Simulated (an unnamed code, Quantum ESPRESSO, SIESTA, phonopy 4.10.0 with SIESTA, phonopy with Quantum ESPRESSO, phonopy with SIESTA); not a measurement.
# LiSc3 (Pm-3m): converging finite-displacement phonons, part 2 of 3

Wanted: convergence of finite-displacement phonons of LiSc3 (Pm-3m).

Quantum ESPRESSO 7.5; DFT LDA, plane waves, GBRV ultrasoft pseudopotentials (first level; the others are named where they enter).

So far, highest optical zone-centre mode (no LO-TO term) (cm⁻¹): step 5 (from forces to phonons, Quantum ESPRESSO LDA (own cell)) 329.

The structure was built from a prototype and need not be the compound's stable phase.

## Step 7: From forces to phonons, shift 0.02 Å

Level of this step: DFT LDA, numerical atomic orbitals (SZP), PseudoDojo norm-conserving pseudopotentials converted to PSML (phonopy 4.10.0 with SIESTA).

Contents of phonons.py:

```python
import numpy as np
import phonopy

ph = phonopy.load('phonopy_disp.yaml', produce_fc=False, is_nac=False)
f = np.load('forces.npy')
ph.forces = f - f.mean(axis=1, keepdims=True)
ph.produce_force_constants()
ph.symmetrize_force_constants()
ph.run_qpoints([[0, 0, 0]])
print('THz', np.round(ph.qpoints.frequencies[0], 3))
ph.set_irreps([0, 0, 0], degeneracy_tolerance=0.05)
ph.show_irreps()
```

The run is started by

```sh
$ python phonons.py
```

The log of the run:

```text
THz [-0.    -0.     0.     4.038  4.038  4.038  7.359  7.359  7.359 10.169
 10.169 10.169]

-------------------------------
  Irreducible representations
-------------------------------
q-point: [0. 0. 0.]
Point group: m-3m
Point group at q-point: m-3m

Original rotation matrices:

     1         2         3         4         5         6
 --------  --------  --------  --------  --------  --------
  1  0  0  -1  0  0   0 -1  0   0  1  0  -1  0  0   1  0  0
  0  1  0   0 -1  0   1  0  0  -1  0  0   0 -1  0   0  1  0
  0  0  1   0  0 -1   0  0  1   0  0 -1   0  0  1   0  0 -1

     7         8         9        10        11        12
 --------  --------  --------  --------  --------  --------
[...]
13        14        15        16        17        18
 --------  --------  --------  --------  --------  --------
[...]
37        38        39        40        41        42
[...]
43        44        45        46        47        48
[...]
Transformation matrix:

 1.000  0.000  0.000
 0.000  1.000  0.000
 0.000  0.000  1.000
[...]
C4^2       sgh       C2        sgd       C3        S6
[...]
C2        sgd       C3        S6        C4        S4
[...]
C3        S6        C2        sgd       C3        S6
[...]
C4        S4        C3        S6        C4        S4
[...]
C3        S6        C2        sgd       C3        S6
 --------  --------  --------  --------  --------  --------
[...]
C2        sgd       C3        S6        C4        S4
 --------  --------  --------  --------  --------  --------
[...]
0  0 -1   0  0  1   0  0 -1   0  0  1   0  0 -1   0  0  1
  0 -1  0   0  1  0  -1  0  0   1  0  0   0  1  0   0 -1  0

Character table:

  1 (  -0.000): T1u
    ( 3,   0.0) ( 3, 180.0) ( 1,   0.0) ( 1, 180.0) ( 1, 180.0) ( 1,   0.0)
    ( 1,   0.0) ( 1, 180.0) ( 1, 180.0) ( 1,   0.0) ( 1, 180.0) ( 1,   0.0)
    ( 1, 180.0) ( 1,   0.0) ( 1, 180.0) ( 1,   0.0) ( 0,   0.0) ( 0,   0.0)
[...]
4 (   4.038): T2u
[...]
7 (   7.359): T1u
[...]
10 (  10.169): T1u
[...]
( 0,   0.0) ( 0,   0.0) ( 1, 180.0) ( 1,   0.0) ( 0,   0.0) ( 0,   0.0)
    ( 1, 180.0) ( 1,   0.0) ( 0,   0.0) ( 0,   0.0) ( 1,   0.0) ( 1, 180.0)
```

The highest optical mode goes from 329 cm⁻¹ in the first run to 339 cm⁻¹ in the same cell.

## Step 8: Side by side: Quantum ESPRESSO LDA GBRV ultrasoft 45 (own cell) and SIESTA LDA SZP, shift 0.02 A

Both runs label their modes, so like is set beside like.

Worked out from the results:

```yaml
root_mean_square_difference: 7.23 cm⁻¹
largest_difference: 9.8 cm⁻¹
```

Optical modes, paired by symmetry label. Frequencies side by side, by row:

```
q (reciprocal lattice)  mode  Quantum ESPRESSO LDA GBRV ultrasoft 45 (own cell) (cm⁻¹)  SIESTA LDA SZP, shift 0.02 A (cm⁻¹)
                 0 0 0     4                                                       134                                134.7
                 0 0 0     5                                                       134                                134.7
                 0 0 0     6                                                       134                                134.7
                 0 0 0     7                                                     237.7                                245.5
                 0 0 0     8                                                     237.7                                245.5
                 0 0 0     9                                                     237.7                                245.5
                 0 0 0    10                                                     329.4                                339.2
                 0 0 0    11                                                     329.4                                339.2
                 0 0 0    12                                                     329.4                                339.2
```

The largest difference on the solved modes is 9.8 cm⁻¹, 3.0 % of the first level's highest frequency, on a mode that goes from 329 to 339 cm⁻¹.

## Step 9: Forces on displaced atoms, shift 0.001 Å

Contents of forces.py:

```python
import os
import numpy as np
from ase.io import read, write
from ase.units import Rydberg
from ase.calculators.siesta import Siesta
from ase.calculators.siesta.parameters import Species
from glob import glob

def calculator(label):
    return Siesta(label='siesta', directory=label, command='mpirun -n 4 siesta < PREFIX.fdf > PREFIX.out', xc='PW92', basis_set='SZP',
                  energy_shift=0.002 * Rydberg, mesh_cutoff=800 * Rydberg, spin='non-polarized', pseudo_path=os.path.abspath('pseudo'), symlink_pseudos=True,
                  species=[Species(symbol=e, basis_set='SZP', pseudopotential=e + '.psml') for e in ['Li', 'Sc']],
                  fdf_arguments={'kgrid.MonkhorstPack': ['10 0 0 0.0', '0 10 0 0.0', '0 0 10 0.0'], 'SCF.DM.Tolerance': 1e-6, 'MaxSCFIterations': 200, 'SCF.MustConverge': True,
                                 'ElectronicTemperature': '0.1 eV', 'SCF.Mixer.Weight': 0.2, 'SCF.Mixer.History': 8, 'Diag.ParallelOverK': True, 'PAO.Polarization.NonPerturbative': True,
                                 'Grid.CellSampling': ['0.5 0.5 0.0', '0.5 0.0 0.5', '0.0 0.5 0.5']})

forces = []
for name in sorted(glob('POSCAR-*')):
    atoms = read(name, format='vasp')
    atoms.calc = calculator(name.replace('POSCAR', 'disp'))
    forces.append(atoms.get_forces())
    print(name, 'energy', round(atoms.get_potential_energy(), 6), 'eV  largest force', round(float(abs(forces[-1]).max()), 5), 'eV/A', flush=True)
np.save('forces.npy', np.array(forces))
```

Contents of POSCAR:

```
Li Sc
 1.0000000000000000
     4.4028150999999980    0.0000000000000000    0.0000000000000000
     0.0000000000000000    4.4028150999999980    0.0000000000000000
     0.0000000000000000    0.0000000000000000    4.4028150999999980
 Li  Sc 
   1   3
Direct
  0.0000000000000000  0.0000000000000000  0.0000000000000000
  0.5000000000000000  0.5000000000000000  0.0000000000000000
  0.5000000000000000  0.0000000000000000  0.5000000000000000
  0.0000000000000000  0.5000000000000000  0.5000000000000000
```

Contents of displace.py:

```python
import phonopy
from phonopy.interface.calculator import read_crystal_structure, write_supercells_with_displacements

cell, info = read_crystal_structure('POSCAR', interface_mode='vasp')
ph = phonopy.Phonopy(cell, supercell_matrix=[1, 1, 1], primitive_matrix='P')
ph.generate_displacements(distance=0.001)
write_supercells_with_displacements('vasp', ph.supercell, ph.supercells_with_displacements)
ph.save('phonopy_disp.yaml')
print(len(ph.supercells_with_displacements), 'displaced supercells of', len(ph.supercell), 'atoms')
```

The run is started by

```sh
$ python displace.py
$ python forces.py
```

The log of the run:

```text
POSCAR-001 energy -4139.830728 eV  largest force 0.00285 eV/A
POSCAR-002 energy -4139.830727 eV  largest force 0.00474 eV/A
```

The largest force components lie between 0.0029 and 0.0047 eV/Å; forces this small want a tight SCF.

## Step 10: From forces to phonons, shift 0.001 Å

phonons.py is that of step 7.

The run is started by

```sh
$ python phonons.py
```

The log of the run:

```text
THz [ 0.     0.     0.     3.987  3.987  3.987  7.32   7.32   7.32  10.224
 10.224 10.224]

-------------------------------
  Irreducible representations
-------------------------------
q-point: [0. 0. 0.]
Point group: m-3m
Point group at q-point: m-3m

Original rotation matrices:

     1         2         3         4         5         6
 --------  --------  --------  --------  --------  --------
  1  0  0  -1  0  0   0 -1  0   0  1  0  -1  0  0   1  0  0
  0  1  0   0 -1  0   1  0  0  -1  0  0   0 -1  0   0  1  0
  0  0  1   0  0 -1   0  0  1   0  0 -1   0  0  1   0  0 -1

     7         8         9        10        11        12
 --------  --------  --------  --------  --------  --------
[...]
13        14        15        16        17        18
 --------  --------  --------  --------  --------  --------
[...]
37        38        39        40        41        42
[...]
43        44        45        46        47        48
[...]
Transformation matrix:

 1.000  0.000  0.000
 0.000  1.000  0.000
 0.000  0.000  1.000
[...]
C4^2       sgh       C2        sgd       C3        S6
[...]
C2        sgd       C3        S6        C4        S4
[...]
C3        S6        C2        sgd       C3        S6
[...]
C4        S4        C3        S6        C4        S4
[...]
C3        S6        C2        sgd       C3        S6
 --------  --------  --------  --------  --------  --------
[...]
C2        sgd       C3        S6        C4        S4
 --------  --------  --------  --------  --------  --------
[...]
0  0 -1   0  0  1   0  0 -1   0  0  1   0  0 -1   0  0  1
  0 -1  0   0  1  0  -1  0  0   1  0  0   0  1  0   0 -1  0

Character table:

  1 (  -0.000): T1u
    ( 3,   0.0) ( 3, 180.0) ( 1,   0.0) ( 1, 180.0) ( 1, 180.0) ( 1,   0.0)
    ( 1,   0.0) ( 1, 180.0) ( 1, 180.0) ( 1,   0.0) ( 1, 180.0) ( 1,   0.0)
    ( 1, 180.0) ( 1,   0.0) ( 1, 180.0) ( 1,   0.0) ( 0,   0.0) ( 0,   0.0)
[...]
4 (   3.987): T2u
[...]
7 (   7.320): T1u
[...]
10 (  10.224): T1u
[...]
( 0,   0.0) ( 0,   0.0) ( 1, 180.0) ( 1,   0.0) ( 0,   0.0) ( 0,   0.0)
    ( 1, 180.0) ( 1,   0.0) ( 0,   0.0) ( 0,   0.0) ( 1,   0.0) ( 1, 180.0)
```

The highest optical mode goes from 329 cm⁻¹ in the first run to 341 cm⁻¹ in the same cell.

## Step 11: Side by side: Quantum ESPRESSO LDA GBRV ultrasoft 45 (own cell) and SIESTA LDA SZP, shift 0.001 A

Numbers from this step:

| Item | Value |
| --- | --- |
| root-mean-square difference | 7.72 cm⁻¹ |
| largest difference | 11.66 cm⁻¹ |

Optical modes, paired by symmetry label. Frequencies side by side, by row:

```csv
q (reciprocal lattice),mode,Quantum ESPRESSO LDA GBRV ultrasoft 45 (own cell) (cm⁻¹),"SIESTA LDA SZP, shift 0.001 A (cm⁻¹)"
0 0 0,4,134,133
0 0 0,5,134,133
0 0 0,6,134,133
0 0 0,7,237.7,244.2
0 0 0,8,237.7,244.2
0 0 0,9,237.7,244.2
0 0 0,10,329.4,341.1
0 0 0,11,329.4,341.1
0 0 0,12,329.4,341.1
```

The largest difference on the solved modes is 11.7 cm⁻¹, 3.5 % of the first level's highest frequency, on a mode that goes from 329 to 341 cm⁻¹.

## Step 12: Displaced cells, shift 0.005 Å

forces.py is that of step 9.

POSCAR is that of step 9.

displace.py, as its differences from that of step 9:

```diff
@@ -5,3 +5,3 @@
 ph = phonopy.Phonopy(cell, supercell_matrix=[1, 1, 1], primitive_matrix='P')
-ph.generate_displacements(distance=0.001)
+ph.generate_displacements(distance=0.005)
 write_supercells_with_displacements('vasp', ph.supercell, ph.supercells_with_displacements)
```

The run is started by

```sh
$ python displace.py
$ python forces.py
```

The log of the run:

```text
POSCAR-001 energy -4139.830695 eV  largest force 0.0139 eV/A
POSCAR-002 energy -4139.830663 eV  largest force 0.02397 eV/A
```

The largest force components lie between 0.014 and 0.024 eV/Å.

## Step 13: Force constants by phonopy, shift 0.005 Å

phonons.py is that of step 10.

The run is started by

```sh
$ python phonons.py
```

The log of the run:

```text
THz [-0.    -0.     0.     4.025  4.025  4.025  7.345  7.345  7.345 10.171
 10.171 10.171]

-------------------------------
  Irreducible representations
-------------------------------
q-point: [0. 0. 0.]
Point group: m-3m
Point group at q-point: m-3m

Original rotation matrices:

     1         2         3         4         5         6
 --------  --------  --------  --------  --------  --------
  1  0  0  -1  0  0   0 -1  0   0  1  0  -1  0  0   1  0  0
  0  1  0   0 -1  0   1  0  0  -1  0  0   0 -1  0   0  1  0
  0  0  1   0  0 -1   0  0  1   0  0 -1   0  0  1   0  0 -1

     7         8         9        10        11        12
 --------  --------  --------  --------  --------  --------
[...]
13        14        15        16        17        18
 --------  --------  --------  --------  --------  --------
[...]
37        38        39        40        41        42
[...]
43        44        45        46        47        48
[...]
Transformation matrix:

 1.000  0.000  0.000
 0.000  1.000  0.000
 0.000  0.000  1.000
[...]
C4^2       sgh       C2        sgd       C3        S6
[...]
C2        sgd       C3        S6        C4        S4
[...]
C3        S6        C2        sgd       C3        S6
[...]
C4        S4        C3        S6        C4        S4
[...]
C3        S6        C2        sgd       C3        S6
 --------  --------  --------  --------  --------  --------
[...]
C2        sgd       C3        S6        C4        S4
 --------  --------  --------  --------  --------  --------
[...]
0  0 -1   0  0  1   0  0 -1   0  0  1   0  0 -1   0  0  1
  0 -1  0   0  1  0  -1  0  0   1  0  0   0  1  0   0 -1  0

Character table:

  1 (  -0.000): T1u
    ( 3,   0.0) ( 3, 180.0) ( 1,   0.0) ( 1, 180.0) ( 1, 180.0) ( 1,   0.0)
    ( 1,   0.0) ( 1, 180.0) ( 1, 180.0) ( 1,   0.0) ( 1, 180.0) ( 1,   0.0)
    ( 1, 180.0) ( 1,   0.0) ( 1, 180.0) ( 1,   0.0) ( 0,   0.0) ( 0,   0.0)
[...]
4 (   4.025): T2u
[...]
7 (   7.345): T1u
[...]
10 (  10.171): T1u
[...]
( 0,   0.0) ( 0,   0.0) ( 1, 180.0) ( 1,   0.0) ( 0,   0.0) ( 0,   0.0)
    ( 1, 180.0) ( 1,   0.0) ( 0,   0.0) ( 0,   0.0) ( 1,   0.0) ( 1, 180.0)
```

The highest optical mode goes from 329 cm⁻¹ in the first run to 339 cm⁻¹ in the same cell.

## Step 14: The two compared: Quantum ESPRESSO LDA GBRV ultrasoft 45 (own cell) and SIESTA LDA SZP, shift 0.005 A

Numbers from this step:

- root-mean-square difference: 7.09 cm⁻¹
- largest difference: 9.86 cm⁻¹

Optical modes, paired by symmetry label. Frequencies side by side, by row:

```
q (reciprocal lattice)  mode  Quantum ESPRESSO LDA GBRV ultrasoft 45 (own cell) (cm⁻¹)  SIESTA LDA SZP, shift 0.005 A (cm⁻¹)
                 0 0 0     4                                                       134                                 134.3
                 0 0 0     5                                                       134                                 134.3
                 0 0 0     6                                                       134                                 134.3
                 0 0 0     7                                                     237.7                                   245
                 0 0 0     8                                                     237.7                                   245
                 0 0 0     9                                                     237.7                                   245
                 0 0 0    10                                                     329.4                                 339.2
                 0 0 0    11                                                     329.4                                 339.2
                 0 0 0    12                                                     329.4                                 339.2
```

The largest difference on the solved modes is 9.9 cm⁻¹, 3.0 % of the first level's highest frequency, on a mode that goes from 329 to 339 cm⁻¹.

## Step 15: Forces on displaced atoms, shift 0.05 Å

forces.py is that of step 12.

POSCAR is that of step 12.

displace.py, as its differences from that of step 12:

```diff
@@ -5,3 +5,3 @@
 ph = phonopy.Phonopy(cell, supercell_matrix=[1, 1, 1], primitive_matrix='P')
-ph.generate_displacements(distance=0.005)
+ph.generate_displacements(distance=0.05)
 write_supercells_with_displacements('vasp', ph.supercell, ph.supercells_with_displacements)
```

The run is started by

```sh
$ python displace.py
$ python forces.py
```

The log of the run:

```text
POSCAR-001 energy -4139.827349 eV  largest force 0.13878 eV/A
POSCAR-002 energy -4139.824077 eV  largest force 0.2416 eV/A
```

The largest force components lie between 0.14 and 0.24 eV/Å.

## Step 16: Force constants by phonopy, shift 0.05 Å

phonons.py is that of step 13.

The run is started by

```sh
$ python phonons.py
```

The log of the run:

```text
THz [ 0.     0.     0.     4.047  4.047  4.047  7.373  7.373  7.373 10.17
 10.17  10.17 ]

-------------------------------
  Irreducible representations
-------------------------------
q-point: [0. 0. 0.]
Point group: m-3m
Point group at q-point: m-3m

Original rotation matrices:

     1         2         3         4         5         6
 --------  --------  --------  --------  --------  --------
  1  0  0  -1  0  0   0 -1  0   0  1  0  -1  0  0   1  0  0
  0  1  0   0 -1  0   1  0  0  -1  0  0   0 -1  0   0  1  0
  0  0  1   0  0 -1   0  0  1   0  0 -1   0  0  1   0  0 -1

     7         8         9        10        11        12
 --------  --------  --------  --------  --------  --------
[...]
13        14        15        16        17        18
 --------  --------  --------  --------  --------  --------
[...]
37        38        39        40        41        42
[...]
43        44        45        46        47        48
[...]
Transformation matrix:

 1.000  0.000  0.000
 0.000  1.000  0.000
 0.000  0.000  1.000

[...]
C4^2       sgh       C2        sgd       C3        S6
[...]
C2        sgd       C3        S6        C4        S4
[...]
C3        S6        C2        sgd       C3        S6
[...]
C4        S4        C3        S6        C4        S4
[...]
C3        S6        C2        sgd       C3        S6
 --------  --------  --------  --------  --------  --------
[...]
C2        sgd       C3        S6        C4        S4
 --------  --------  --------  --------  --------  --------
[...]
0  0 -1   0  0  1   0  0 -1   0  0  1   0  0 -1   0  0  1
  0 -1  0   0  1  0  -1  0  0   1  0  0   0  1  0   0 -1  0

Character table:

  1 (  -0.000): T1u
    ( 3,   0.0) ( 3, 180.0) ( 1,   0.0) ( 1, 180.0) ( 1, 180.0) ( 1,   0.0)
    ( 1,   0.0) ( 1, 180.0) ( 1, 180.0) ( 1,   0.0) ( 1, 180.0) ( 1,   0.0)
    ( 1, 180.0) ( 1,   0.0) ( 1, 180.0) ( 1,   0.0) ( 0,   0.0) ( 0,   0.0)
[...]
4 (   4.047): T2u
[...]
7 (   7.373): T1u
[...]
10 (  10.170): T1u
[...]
( 0,   0.0) ( 0,   0.0) ( 1, 180.0) ( 1,   0.0) ( 0,   0.0) ( 0,   0.0)
    ( 1, 180.0) ( 1,   0.0) ( 0,   0.0) ( 0,   0.0) ( 1,   0.0) ( 1, 180.0)
```

The highest optical mode goes from 329 cm⁻¹ in the first run to 339 cm⁻¹ in the same cell.

## Step 17: Side by side: Quantum ESPRESSO LDA GBRV ultrasoft 45 (own cell) and SIESTA LDA SZP, shift 0.05 A

Worked out from the results:

- root-mean-square difference: 7.44 cm⁻¹
- largest difference: 9.85 cm⁻¹

Optical modes, paired by symmetry label. Frequencies side by side, by row:

```csv
q (reciprocal lattice),mode,Quantum ESPRESSO LDA GBRV ultrasoft 45 (own cell) (cm⁻¹),"SIESTA LDA SZP, shift 0.05 A (cm⁻¹)"
0 0 0,4,134,135
0 0 0,5,134,135
0 0 0,6,134,135
0 0 0,7,237.7,245.9
0 0 0,8,237.7,245.9
0 0 0,9,237.7,245.9
0 0 0,10,329.4,339.2
0 0 0,11,329.4,339.2
0 0 0,12,329.4,339.2
```

The largest difference on the solved modes is 9.8 cm⁻¹, 3.0 % of the first level's highest frequency, on a mode that goes from 329 to 339 cm⁻¹.

## Step 18: Forces on displaced atoms, shift 0.1 Å

forces.py is that of step 15.

POSCAR is that of step 15.

displace.py, as its differences from that of step 15:

```diff
@@ -5,3 +5,3 @@
 ph = phonopy.Phonopy(cell, supercell_matrix=[1, 1, 1], primitive_matrix='P')
-ph.generate_displacements(distance=0.05)
+ph.generate_displacements(distance=0.1)
 write_supercells_with_displacements('vasp', ph.supercell, ph.supercells_with_displacements)
```

The run is started by

```sh
$ python displace.py
$ python forces.py
```

The log of the run:

```text
POSCAR-001 energy -4139.817202 eV  largest force 0.27801 eV/A
POSCAR-002 energy -4139.804149 eV  largest force 0.48258 eV/A
```

The largest force components lie between 0.28 and 0.48 eV/Å.

[end of part 2 of 3]

[Host names and launcher messages were left out of these logs when they were recorded.]

[Logs are printed without paths, hosts, clocks, repeated set-up lines and the standing remarks that a program may print on its own settings, such as how far it seeks lower states.]

[Hosts, paths, dates, database ids (printed as entryN), source tags and the programs' standing remarks are cut or masked in the printed files.]
